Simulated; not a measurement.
### Stack of MoSi2N4 under honeycomb AsN, unshifted in a perpendicular field

The cell holds 9 atoms: 5 N, 2 Si, 1 Mo and 1 As. Cell: a = 2.896 Å, b = 2.896 Å, c = 28.882 Å, α = 90.0°, β = 90.0°, γ = 120.0°. Regions: layer 1: MoSi2N4, 7 atoms (4 N, 2 Si and 1 Mo); layer 2: honeycomb AsN, 2 atoms (1 N and 1 As). Vacuum lies along c.

```xyz
9
Lattice="2.8957 0.0000 0.0000 -1.4479 2.5078 0.0000 0.0000 0.0000 28.8824" Properties=species:S:1:pos:R:3
N     0.0000    0.0000    9.0000
Si    0.0000    1.6718    9.5202
N     0.0000    1.6718   11.2708
Mo    0.0000    0.0000   12.5173
N     0.0000    1.6718   13.7634
Si    0.0000    1.6718   15.5155
N     0.0000    0.0000   16.0292
N     1.4479    0.8359   18.9166
As    0.0000    1.6718   19.8824
```

| Quantity | Value |
| --- | --- |
| method | plane-wave DFT, PBE-D4, built-in PAW (and 3 further levels or steps) |
| program | unnamed code |
| settings of one run | cutoff 420 eV, 18×18×1 k-mesh, smearing width 0.02585 eV, 2 layers, stack of MoSi2N4 under honeycomb AsN, unshifted |
| cost | 11 runs, 6.6 min in all on 4 threads of Arm Neoverse V2, shared host (the runs of this entry) |
| notes | The program’s warnings: xc potential rough in thin density. Semilocal functionals give gaps that are too small, and excitons are not included. Spin-orbit coupling is left out, which matters for the bands of elements this heavy. The outer anions sit over the metal atoms, one of several polytypes of such layers and not the lowest for every compound. |
| gap without field | 0.0938 eV |
| ionisation energy, upper face | 3.81 eV |
| electron affinity, upper face | 3.72 eV |
| step between the vacuum levels | -1.65 eV |
| equivalent conductor thickness, atoms held | 12.2 Å |
| equivalent conductor thickness, atoms relaxed | 12.6 Å |

The induced dipole equals that of a perfect conductor 12.21 Å thick, while the outer atoms lie 10.88 Å apart; an out-of-plane ε follows only once a thickness t is chosen, by 1 − 1/ε = 12.21 Å / t. The two faces differ: the vacuum level above lies 1.65 eV lower than the one below.

[Logs are printed without paths, hosts, clocks, repeated set-up lines and the standing remarks that a program may print on its own settings, such as how far it seeks lower states.]

[Hosts, paths, dates, database ids (printed as entryN), source tags and the programs' standing remarks are cut or masked in the printed files.]

[Maps of the electrostatic potential energy from the program leave out the sawtooth potential of an applied field or a dipole correction, so their vacuum need not be flat; planar profiles and work functions include it.]
